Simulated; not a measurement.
# Simulated XPS, UPS and emission spectra of MgI2, part 2 of 4

Aim: the valence spectrum of MgI2 from He I to hard X-rays, and which orbitals make each feature.

DFT, r2SCAN, plane-wave PAW, default files, scalar-relativistic (the session's first sound run).

So far. Step 2 (Self-consistent run, DOS and bands): At this level the gap is 4.09 eV on the path.

The database entry behind the starting cell has ideal inner coordinates that were not refined, so it need not match the best structure at ambient conditions.

### Step 3. With spin–orbit coupling

This step: DFT, r2SCAN, plane-wave PAW, default files, with spin-orbit coupling.

Spin–orbit coupling splits and shifts levels of heavy atoms, so the bands are solved again with spinors.

The input, input.yaml:

```yaml
crystal:
  lattice:
    - [4.14, 0.0, 0.0]
    - [-2.07, 3.5853451717, 0.0]
    - [0.0, 0.0, 6.88]
  atoms:
    - { symbol: I, position: [0.6666666667, 0.3333333333, 0.75] }
    - { symbol: I, position: [0.3333333333, 0.6666666667, 0.25] }
    - { symbol: Mg, position: [0.0, 0.0, 0.0] }
kpoints:
  mp_grid: { grid: [6, 6, 4] }
  band_path:
    path:
      - [[0.0, 0.0, 0.0], [0.5, 0.0, 0.0], [0.333333, 0.333333, 0.0], [0.0, 0.0, 0.0], [0.0, 0.0, 0.5], [0.5, 0.0, 0.5], [0.333333, 0.333333, 0.5], [0.0, 0.0, 0.5]]
      - [[0.5, 0.0, 0.5], [0.5, 0.0, 0.0]]
      - [[0.333333, 0.333333, 0.5], [0.333333, 0.333333, 0.0]]
    npoints: 10
scf:
  occupations: { method: fermi_dirac, width: 0.02 }
  n_extra_bands: 20
hamiltonian:
  xc: r2scan
  pseudopotentials: { kind: paw_fr }
output:
  forces: true
  stress: true
  dos:
    projected: true
    de: 0.05
    e_range: [-28, 12]
    nscf_kmesh: { grid: [12, 12, 8] }
    method: { smearing: { sigma: 0.08, scheme: gaussian } }
  fatbands: true
magnetization:
  noncollinear: true
  spin_orbit: true
```

Started as:

```bash
$ dft run input.yaml --threads 2 --pin off --max-ram 4096MiB --backend cpu --events-out ev --progress --plain --runs-dir out
```

Numbers of over 12 decimals in the logs are rounded to 6 here.

Log:

```text
[...]
non-collinear run that drives no moment, with spin-orbit: no starting moment large enough to seed its density (crystal.atoms[].spin), no starting occupations that ask for one, no magnetisation constraint and no magnetic field, so the semilocal B_xc is pinned to zero
Crystal: 3 atoms, lattice volume = 102.122 Å³
Basis set: ecut = 500 eV, 2575 PW (Γ), exchange–correlation on 128×128×216 points (64 copies of the dense FFT grid, shifted against one another)
Bands: 64, of which v1, the nominal top of the filled ones, is band 44 counted from 1 (43 counted from 0)
Symmetry: 12 space group operations + 12 with time reversal
[...]
k-points: 24 of 144
Projection manifold: j_resolved (fully-relativistic pseudo-atomic orbitals)
[...]
SCF iter   1: F=—  HF=-16962.634850 eV  |F-HF|=—  |Δ(HF+E_count)|=         —  Δρ=4.26e-2  dr2=3.31e0  dr2_τ=1.84e-3  dr2_m=0.00e0 (ungated)  ethr=3.10e-3  |M|=0.00e0 ∫|m|=0.00e0 μB  |m|>n=0.0e0 m-floor=0.0e0 τ_xc=0.0e0  β_m=0.30  ⟨swp⟩=9.4  Hψ=4421  notcnv=0  defer=144
[...]
spin=Noncollinear: Resta preconditioning applied to the charge; magnetization (m_x, m_y, m_z) channels mix plain (no charge-response kernel on spin).
SCF iter   2: F=—  HF=-16962.084754 eV  |F-HF|=—  |Δ(HF+E_count)|=   5.50e-1  Δρ=2.63e-2  dr2=8.92e-1  dr2_τ=2.01e-3  dr2_m=0.00e0 (ungated)  ethr=3.10e-3  |M|=0.00e0 ∫|m|=0.00e0 μB  |m|>n=0.0e0 m-floor=0.0e0 τ_xc=0.0e0  β_m=0.46  ⟨swp⟩=3.3  Hψ=1194  notcnv=0  defer=350
[...]
SCF iter   8: F=-16961.993390 eV  HF=-16961.993390 eV  |F-HF|=1.98e-9  |Δ(HF+E_count)|=   3.86e-7  Δρ=4.95e-6  dr2=1.59e-8  dr2_τ=1.22e-10  dr2_m=0.00e0 (ungated)  ethr=2.27e-10  |M|=0.00e0 ∫|m|=0.00e0 μB  |m|>n=0.0e0 m-floor=0.0e0 τ_xc=0.0e0  ⟨swp⟩=15.2  Hψ=4790  notcnv=0
SCF 1 converged in 8 iterations: F = -16961.993390 eV  dr2 = 1.59e-8
[...]
NSCF: frozen V_eff on 93 k-points
[...]
SCF converged after 8 iterations
Magnetization: |M| = 0.0000 μB,  M = (+0.0000, +0.0000, +0.0000) μB
Absolute magnetization: 0.0000 μB (∫|m|)
  site 0: m = (+0.0000, +0.0000, +0.0000) μB, |m| = 0.0000 μB  (R = 1.21 Å)
  site 1: m = (+0.0000, +0.0000, +0.0000) μB, |m| = 0.0000 μB  (R = 1.21 Å)
  site 2: m = (+0.0000, +0.0000, +0.0000) μB, |m| = 0.0000 μB  (R = 1.21 Å)
Free energy (F): -16961.993390 eV
[...]
Internal energy: -16961.993390 eV  (E = F + TS)
E sigma→0 (E₀):  -16961.993390 eV
Fermi energy:    6.893993 eV
[...]
--- Forces (eV/Å), atoms counted from 1 ---
  atom   1  I      0.00000000    -0.00000000     0.29041078
  atom   2  I      0.00000000     0.00000000    -0.29041078
  atom   3  Mg    -0.00000000     0.00000000     0.00000000
  max |Σ_I F_I| component: 1.05e-30 eV/Å
--- Stress (GPa, compression-positive) ---
        0.466705      -0.000000       0.000000
        0.000000       0.466705       0.000000
        0.000000       0.000000      -0.335355
  P = ⅓ Tr σ = 0.1994 GPa (1.994 kbar)
--- Band table (eV; the first three rows and the last of 24) ---
  k-point 0: bands = [... 40 lower, 5.0138, 5.0138, 5.0265, 5.0265, 9.1444, 9.1444, 10.2121, 10.2121, ... 16 higher]
  k-point 1: bands = [... 40 lower, 4.6742, 4.6742, 4.9750, 4.9750, 9.6884, 9.6884, 10.2742, 10.2742, ... 16 higher]
  k-point 2: bands = [... 40 lower, 4.7532, 4.7532, 4.8936, 4.8936, 10.1835, 10.1835, 10.3162, 10.3162, ... 16 higher]
  k-point 23: bands = [... 40 lower, 4.0349, 4.0349, 4.2355, 4.2355, 10.0185, 10.0185, 10.8721, 10.8721, ... 16 higher]
```

Wall time 7.7 min (2 threads of AMD EPYC 7R43, shared host); peak memory 1.4 GiB; 15 min of CPU time.

This step gave:

```yaml
free_energy: -16961.9934 eV
fermi_energy: 6.894 eV
pressure: 0.1994 GPa
gap_on_the_k_mesh: 3.766 eV
share_of_occupied_states_in_no_projected_shell: 0.0134 of the occupied states in the window
gap_on_the_path: 3.742 eV
least_direct_gap_on_the_path: 4.118 eV
```

Electronic bands along the path, in eV, zero at the valence-band maximum; v1 is the highest filled band, c1 the lowest empty one:

| point | v4 | v3 | v2 | v1 | c1 | c2 | c3 | c4 |
| --- | --- | --- | --- | --- | --- | --- | --- | --- |
| Γ | -0.01 | -0.01 | 0.00 | 0.00 | 4.12 | 4.12 | 5.19 | 5.19 |
| halfway | -0.81 | -0.81 | -0.26 | -0.26 | 4.82 | 4.82 | 5.78 | 5.78 |
| M | -1.47 | -1.47 | -0.64 | -0.64 | 3.92 | 3.92 | 5.55 | 5.55 |
| halfway | -1.61 | -1.61 | -1.10 | -1.10 | 4.13 | 4.13 | 6.15 | 6.15 |
| K | -1.63 | -1.63 | -1.55 | -1.55 | 3.96 | 3.96 | 7.41 | 7.41 |
| halfway | -1.07 | -1.07 | -0.48 | -0.48 | 4.99 | 4.99 | 6.40 | 6.40 |
| Γ | -0.01 | -0.01 | 0.00 | 0.00 | 4.12 | 4.12 | 5.19 | 5.19 |
| halfway | -0.35 | -0.35 | -0.05 | -0.05 | 4.66 | 4.66 | 5.25 | 5.25 |
| A | -0.27 | -0.27 | -0.13 | -0.13 | 5.16 | 5.16 | 5.29 | 5.29 |
| halfway | -0.93 | -0.93 | -0.64 | -0.64 | 4.61 | 4.61 | 5.97 | 5.97 |
| L | -1.19 | -1.19 | -0.82 | -0.82 | 3.77 | 3.77 | 5.32 | 5.32 |
| halfway | -1.07 | -1.07 | -0.81 | -0.81 | 4.40 | 4.40 | 5.66 | 5.66 |
| H | -0.99 | -0.99 | -0.79 | -0.79 | 4.99 | 4.99 | 5.85 | 5.85 |
| halfway | -1.06 | -1.06 | -0.80 | -0.80 | 4.86 | 4.86 | 6.14 | 6.14 |
| A | -0.27 | -0.27 | -0.13 | -0.13 | 5.16 | 5.16 | 5.29 | 5.29 |
| jump to L | -1.19 | -1.19 | -0.82 | -0.82 | 3.77 | 3.77 | 5.32 | 5.32 |
| halfway | -1.31 | -1.31 | -0.69 | -0.69 | 3.77 | 3.77 | 5.23 | 5.23 |
| M | -1.47 | -1.47 | -0.64 | -0.64 | 3.92 | 3.92 | 5.55 | 5.55 |
| jump to H | -0.99 | -0.99 | -0.79 | -0.79 | 4.99 | 4.99 | 5.85 | 5.85 |
| halfway | -1.29 | -1.29 | -1.14 | -1.14 | 4.40 | 4.40 | 6.47 | 6.47 |
| K | -1.63 | -1.63 | -1.55 | -1.55 | 3.96 | 3.96 | 7.41 | 7.41 |

Of the projections kept (I s, I p, Mg s, not projected), the largest for each band there; the rest of the weight can lie on other orbitals:

```csv
point,v4,v3,v2,v1,c1,c2,c3,c4
Γ,I p 0.99,I p 0.99,I p 0.98,I p 0.98,Mg s 0.67,Mg s 0.67,not projected 1.00,not projected 1.00
M,I p 0.96,I p 0.96,I p 0.98,I p 0.98,Mg s 0.55,Mg s 0.55,not projected 0.93,not projected 0.93
K,I p 0.98,I p 0.98,I p 0.98,I p 0.98,Mg s 0.55,Mg s 0.55,not projected 0.97,not projected 0.97
Γ,I p 0.99,I p 0.99,I p 0.98,I p 0.98,Mg s 0.67,Mg s 0.67,not projected 1.00,not projected 1.00
A,I p 0.98,I p 0.98,I p 0.98,I p 0.98,Mg s 0.57,Mg s 0.57,not projected 1.00,not projected 1.00
L,I p 0.96,I p 0.96,I p 0.99,I p 0.99,Mg s 0.65,Mg s 0.65,not projected 0.98,not projected 0.98
```

The DOS has structure finer than the step of the table below, so its rows give means over 1 eV, whole bins alone (the curve runs from -14.4 to 9.54 eV). Peaks (eV: height): total -11.9: 8.93, -1.2: 4.76, -0.8: 5.57, 7.1: 4.87; I 5p -2.4: 3.78, -2.0: 3.40, -1.2: 4.63, -0.8: 5.47; I 5s -11.9: 8.80; Mg 3s -3.7: 0.720, 4.0: 0.904, 4.3: 0.996, 4.8: 0.851; Mg 3p* 6.7: 3.68, 7.1: 4.71, 9.3: 3.34.

* holds the states left over by the projection beside any projected weight of its own. The DOS by E, zero at the valence-band maximum; means over each step; values in states/eV/cell:

```csv
E (eV),total,I 5p,I 5s,Mg 3s,Mg 3p*
-13,0.218,0.00160,0.181,0.0356,0
-12,3.78,0.0288,3.64,0.109,0.00602
-11,4.9e-4,0,4.8e-4,3.1e-6,0
-10,0,0,0,0,0
-9,0,0,0,0,0
-8,0,0,0,0,0
-7,0,0,0,0,0
-6,0,0,0,0,0
-5,0,0,0,0,0
-4,1.69,1.35,0.0371,0.288,0.0130
-3,2.11,1.93,0.0368,0.104,0.0390
-2,3.33,3.20,0.0136,0.0395,0.0755
-1,4.21,4.10,0.00980,0.0212,0.0711
0,0.668,0.656,0.00113,0.00141,0.0103
1,0,0,0,0,0
2,0,0,0,0,0
3,1.4e-5,0,0,8.8e-6,0
4,1.00,0.215,0.0154,0.543,0.227
5,1.28,0.225,0.0419,0.511,0.503
6,2.48,0.0638,0.00947,0.0898,2.32
7,3.59,0.0830,0.00513,0.0625,3.44
8,2.62,0.0512,0.00308,0.0438,2.52
9,2.37,0.0188,0.00217,0.0392,2.31
```

Maxima picked by a test of local sharpness, so broad peaks and shoulders can be missing; peaks within 0.45 eV of a curve's cut are left out. Valence peaks, by row:

| photon energy (eV) | binding energy (eV) | height (% of the maximum within 13 eV) | main shell | its share (%) |
| --- | --- | --- | --- | --- |
| 21.2 | 3.437 | 66.64 | I 5p | 99.23 |
| 21.2 | 1.237 | 100 | I 5p | 99.93 |
| 40.8 | 11.94 | 22.8 | I 5s | 92.7 |
| 40.8 | 3.487 | 70.14 | I 5p | 93.12 |
| 40.8 | 1.237 | 100 | I 5p | 99.09 |
| 1487 | 11.94 | 100 | I 5s | 98.86 |
| 1487 | 3.437 | 67.35 | I 5p | 93.77 |
| 1487 | 1.237 | 96.1 | I 5p | 99.31 |
| 9252 | 11.94 | 100 | I 5s | 99.53 |
| 9252 | 3.437 | 35.39 | I 5p | 91.95 |
| 9252 | 1.237 | 49.68 | I 5p | 98.97 |

Spectra as before, but with a recipe of its own (widths, and in some runs the light), which changes peak heights and what is resolved: Gaussian 0.3 eV, Lorentzian 0.2 eV plus 0.03 times the binding energy, unpolarised light, analyser at 90°, Fermi edge at 300 K; some photon energies differ too.

The two runs compared:

```
                         quantity  this run  base run  difference
             gap on the path (eV)    3.7418    4.0922      -0.350
least direct gap on the path (eV)    4.1179    4.4648      -0.347
           gap on the k-mesh (eV)    3.7657    4.1162      -0.351
```

One result that differs is the gap on the path, 3.74 eV against 4.09 eV.

### Step 4. A hybrid functional

This step: DFT, PBE0, plane-wave PAW, default files, scalar-relativistic.

Exact exchange corrects much of the semilocal gap error, at a far higher cost.

The input, input.yaml:

```yaml
crystal:
  lattice:
    - [4.14, 0.0, 0.0]
    - [-2.07, 3.5853451717, 0.0]
    - [0.0, 0.0, 6.88]
  atoms:
    - { symbol: I, position: [0.6666666667, 0.3333333333, 0.75] }
    - { symbol: I, position: [0.3333333333, 0.6666666667, 0.25] }
    - { symbol: Mg, position: [0.0, 0.0, 0.0] }
kpoints:
  mp_grid: { grid: [6, 6, 4] }
scf:
  occupations: { method: fermi_dirac, width: 0.02 }
  n_extra_bands: 10
hamiltonian:
  xc: pbe0
  pseudopotentials: { kind: paw }
output:
  forces: true
  dos:
    projected: true
    de: 0.05
    e_range: [-28, 12]
    method: { smearing: { sigma: 0.15, scheme: gaussian } }
```

Log:

```text
[...]
Crystal: 3 atoms, lattice volume = 102.122 Å³
Basis set: ecut = 420 eV, 1979 PW (Γ), exchange–correlation on 60×60×96 points (8 copies of the dense FFT grid, shifted against one another)
Bands: 32, of which v1, the nominal top of the filled ones, is band 22 counted from 1 (21 counted from 0)
Symmetry: 12 space group operations
[...]
k-points: 24 of 144
[...]
SCF iter   1: F=—  HF=-16952.763542 eV  |F-HF|=—  |Δ(HF+E_count)|=         —  Δρ=7.66e-4  dr2=1.03e-3  ethr=1.77e-3  ⟨swp⟩=2.0  Hψ=5297  notcnv=0
[...]
SCF iter   2: F=-16952.763555 eV  HF=-16952.763713 eV  |F-HF|=1.59e-4  |Δ(HF+E_count)|=   1.71e-4  Δρ=4.07e-4  dr2=3.61e-4  ethr=2.34e-6  ⟨swp⟩=4.9  Hψ=2009  notcnv=0  defer=14
SCF 1 stopped early in 2 iterations: F = -16952.763555 eV  dr2 = 3.61e-4
[...]
Frozen-core exchange: fock
SCF iter   1: F=—  HF=-16961.055646 eV  |F-HF|=—  |Δ(HF+E_count)|=         —  Δρ=2.49e-3  dr2=1.03e-2  ethr=8.20e-6  ⟨swp⟩=6.6  Hψ=3339  notcnv=0
[...]
SCF iter   8: F=-16961.059844 eV  HF=-16961.059844 eV  |F-HF|=8.84e-7  |Δ(HF+E_count)|=   9.74e-7  Δρ=6.68e-6  dr2=6.21e-7  ethr=7.79e-9  ⟨swp⟩=3.2  Hψ=1435  notcnv=0  defer=1
SCF 2 stopped early in 8 iterations: F = -16961.059844 eV  dr2 = 6.21e-7
  Residual-converged pass: ⟨swp⟩=4.0  Hψ=1956  notcnv=0  max |occ|·‖R‖ = 6.5e-6 eV (tolerance 6.7e-6 eV)  dr2=6.14e-7  dr2_onsite=1.15e-8  max |Δocc| = 0.0e0
hybrid outer 1: dexx = +7.477e-3 eV, tail = 5.12e-5 eV
Frozen-core exchange: fock
SCF iter   1: F=—  HF=-16961.059766 eV  |F-HF|=—  |Δ(HF+E_count)|=         —  Δρ=3.27e-5  dr2=1.47e-6  ethr=5.82e-7  ⟨swp⟩=4.4  Hψ=1641  notcnv=0
[...]
SCF iter   4: F=-16961.059765 eV  HF=-16961.059765 eV  |F-HF|=8.51e-10  |Δ(HF+E_count)|=   5.20e-9  Δρ=1.31e-6  dr2=1.58e-9  ethr=3.46e-11  ⟨swp⟩=3.3  Hψ=1785  notcnv=0  defer=5
SCF 3 converged in 4 iterations: F = -16961.059765 eV  dr2 = 1.58e-9
[...]
hybrid outer 2: dexx = +3.662e-7 eV, tail = 3.23e-8 eV, Δε = 3.01e-3 eV (about 1.46e-4 eV left of the loop's levels), ΔF = 1.01e-2 eV/Å (tail 2.22e-3)
Frozen-core exchange: fock
SCF iter   1: F=—  HF=-16961.059766 eV  |F-HF|=—  |Δ(HF+E_count)|=         —  Δρ=1.90e-6  dr2=2.07e-9  ethr=3.67e-10  ⟨swp⟩=6.7  Hψ=1952  notcnv=0
[...]
SCF iter   2: F=-16961.059766 eV  HF=-16961.059766 eV  |F-HF|=7.28e-11  |Δ(HF+E_count)|=  4.29e-10  Δρ=6.84e-7  dr2=2.50e-10  ethr=4.64e-12  ⟨swp⟩=3.0  Hψ=1767  notcnv=0
SCF 4 converged in 2 iterations: F = -16961.059766 eV  dr2 = 2.50e-10
[...]
hybrid SCF converged: 3 outer / 14 inner (+2 warm-up), last move |dexx| = 3.14e-10 eV, tail = 6.38e-10 eV
Stability not checked: this state was not tested for a lower state beside it, because the functional holds exact exchange (a hybrid, or Hartree-Fock), whose exchange loop this test does not read (fock_operator; see scf.lower_state_search)
Free energy (F): -16961.059766 eV
Frozen-core exchange: fock
[...]
Internal energy: -16961.059766 eV  (E = F + TS)
E sigma→0 (E₀):  -16961.059766 eV
Fermi energy:    6.515579 eV
[...]
--- Forces (eV/Å), atoms counted from 1 ---
  atom   1  I      0.00000000    -0.00000000     0.36331712
  atom   2  I      0.00000000     0.00000000    -0.36331712
  atom   3  Mg    -0.00000000     0.00000000     0.00000000
  max |Σ_I F_I| component: 1.31e-30 eV/Å
--- Band table (eV; the first three rows and the last of 24) ---
  k-point 0: bands = [... 18 lower, 3.5526, 3.9274, 3.9549, 3.9549, 9.2912, 10.4715, 12.5883, 12.5883, ... 6 higher]
  k-point 1: bands = [... 18 lower, 3.6028, 3.6028, 3.9016, 3.9016, 9.8767, 10.5318, 12.4681, 12.4681, ... 6 higher]
  k-point 2: bands = [... 18 lower, 3.6858, 3.6858, 3.8155, 3.8155, 10.4205, 10.5619, 12.3701, 12.3701, ... 6 higher]
  k-point 23: bands = [... 18 lower, 0.9480, 1.4927, 3.3459, 3.3459, 10.4253, 11.2449, 11.2449, 12.9173, ... 6 higher]
```

Wall time 99 s (2 threads); peak memory 3 GiB.

Numbers from this step:

```
free energy                                    : -16961.0598 eV
Fermi energy                                   : 6.516 eV
gap on the k-mesh                              : 5.144 eV
share of occupied states in no projected shell : 0.0133 of the occupied states in the window
```

The DOS has structure finer than the step of the table below, so its rows give means over 1 eV, whole bins alone (the curve runs from -15.0 to 11.2 eV). Peaks (eV: height): total -12.3: 7.23, -0.7: 6.43, 9.0: 4.23, 10.6: 3.95; I 5p -3.3: 2.82, -1.9: 3.14, -0.7: 6.31; I 5s -12.3: 7.09; Mg 3s -12.7: 0.190, -3.6: 0.666, 5.8: 1.31, 6.3: 0.914; Mg 3p* 5.8: 0.631, 9.0: 4.07, 10.6: 3.85.

* holds the states left over by the projection beside any projected weight of its own. Table of DOS by E, zero at the valence-band maximum; means over each step; values in states/eV/cell:

| E (eV) | total | I 5p | I 5s | Mg 3s | Mg 3p* |
| --- | --- | --- | --- | --- | --- |
| -14 | 2.8e-5 | 0 | 2.3e-5 | 5.6e-6 | 0 |
| -13 | 1.04 | 0.0109 | 0.923 | 0.108 | 8.3e-6 |
| -12 | 2.96 | 0.0192 | 2.89 | 0.0399 | 4.5e-4 |
| -11 | 0 | 0 | 0 | 0 | 0 |
| -10 | 0 | 0 | 0 | 0 | 0 |
| -9 | 0 | 0 | 0 | 0 | 0 |
| -8 | 0 | 0 | 0 | 0 | 0 |
| -7 | 0 | 0 | 0 | 0 | 0 |
| -6 | 0 | 0 | 0 | 0 | 0 |
| -5 | 0 | 0 | 0 | 0 | 0 |
| -4 | 1.11 | 0.856 | 0.0244 | 0.226 | 0.00706 |
| -3 | 2.34 | 2.06 | 0.0533 | 0.188 | 0.0401 |
| -2 | 2.52 | 2.42 | 0.00978 | 0.0271 | 0.0636 |
| -1 | 4.61 | 4.50 | 0.0115 | 0.0184 | 0.0839 |
| 0 | 1.41 | 1.40 | 8.5e-4 | 2.9e-4 | 0.0170 |
| 1 | 0 | 0 | 0 | 0 | 0 |
| 2 | 0 | 0 | 0 | 0 | 0 |
| 3 | 0 | 0 | 0 | 0 | 0 |
| 4 | 0 | 0 | 0 | 0 | 0 |
| 5 | 0.300 | 0.0603 | 0.00669 | 0.171 | 0.0624 |
| 6 | 1.57 | 0.348 | 0.0442 | 0.807 | 0.373 |
| 7 | 1.53 | 0.0697 | 0.0141 | 0.134 | 1.31 |
| 8 | 3.07 | 0.0754 | 0.00687 | 0.0738 | 2.92 |
| 9 | 3.54 | 0.0785 | 0.00451 | 0.0530 | 3.41 |
| 10 | 1.72 | 0.0217 | 0.00111 | 0.0257 | 1.67 |

This run's widths, added to any smearing of the DOS itself: Gaussian 0.3 eV, Lorentzian 0.05 eV plus 0.08 an eV of depth. Table of intensity by binding energy, zero at the valence-band maximum; values in % of the maximum within 13 eV:

```
binding energy (eV)  21.2 eV  100 eV  150 eV  1486.7 eV  8047.8 eV
                 -1     1.04   0.855    1.03       1.14       1.23
                  0     24.5    14.8    19.2       24.6       24.6
                  1     85.8    52.7    67.7       86.0       86.1
                  2     51.3    32.8    41.6       51.7       51.8
                  3     39.7    31.0    37.1       41.5       42.2
                  4     14.7    15.3    16.9       16.0       16.2
                  5     1.49    1.94    2.13       1.90       2.18
                  6    0.606    1.32    1.40       1.07       1.43
                  7    0.340    1.42    1.46      0.961       1.48
                  8    0.221    1.90    1.93       1.15       1.92
                  9    0.156    3.02    3.04       1.70       3.01
                 10    0.116    5.94    5.95       3.24       5.88
                 11        -    17.2    17.2       9.25       17.0
                 12        -    84.2    84.3       45.1       83.3
                 13        -    52.6    52.4       27.8       51.0
                 14        -    12.2    12.2       6.46       11.8
```

Maxima picked by a test of local sharpness, so broad peaks and shoulders can be missing; peaks within 0.45 eV of a curve's cut are left out. Valence peaks, by row:

```
photon energy (eV)  binding energy (eV)  height (% of the maximum within 13 eV)  main shell  its share (%)
              21.2                3.239                                   42.68        I 5p          99.12
              21.2                1.889                                   52.62        I 5p          99.89
              21.2               0.6893                                     100        I 5p          99.97
               100                12.29                                     100        I 5s          97.92
               100                3.389                                   39.81        I 5p          60.08
               100                1.889                                   33.42        I 5p          91.27
               100               0.6893                                   60.43        I 5p          96.02
               150                12.29                                     100        I 5s          98.19
               150                3.389                                   45.09        I 5p          69.63
               150                1.889                                   42.44        I 5p          94.35
               150               0.6893                                    78.1        I 5p          97.52
              1487                12.29                                   53.45        I 5s          98.77
              1487                3.289                                   45.67        I 5p          92.07
              1487                1.889                                   52.94        I 5p          98.85
              1487               0.6893                                     100        I 5p          99.53
              8048                12.29                                    98.6        I 5s          99.48
              8048                3.289                                   46.54        I 5p          90.11
              8048                1.889                                   53.06        I 5p          98.36
              8048               0.6893                                     100        I 5p          99.27
```

Spectra as before, but with a recipe of its own (widths, and in some runs the light), which changes peak heights and what is resolved: Gaussian 0.3 eV, Lorentzian 0.05 eV plus 0.08 times the binding energy, linear light, analyser at 30°, Fermi edge at 20 K; some photon energies differ too.

Side by side:

```
              quantity  this run  base run  difference
gap on the k-mesh (eV)    5.1445    4.1162        1.03
```

One result that differs is the gap on the k-mesh, 5.14 eV against 4.12 eV.

(Continued in part 3 of 4.)

[Logs are printed without paths, hosts, clocks, repeated set-up lines and the standing remarks that a program may print on its own settings, such as how far it seeks lower states.]

[Hosts, paths, dates, database ids (printed as entryN), source tags and the programs' standing remarks are cut or masked in the printed files.]

[Maps of the electrostatic potential energy from the program leave out the sawtooth potential of an applied field or a dipole correction, so their vacuum need not be flat; work functions include it.]

[Peak lists hold at most the 14 tallest peaks of each spectrum; further lines can be left out.]
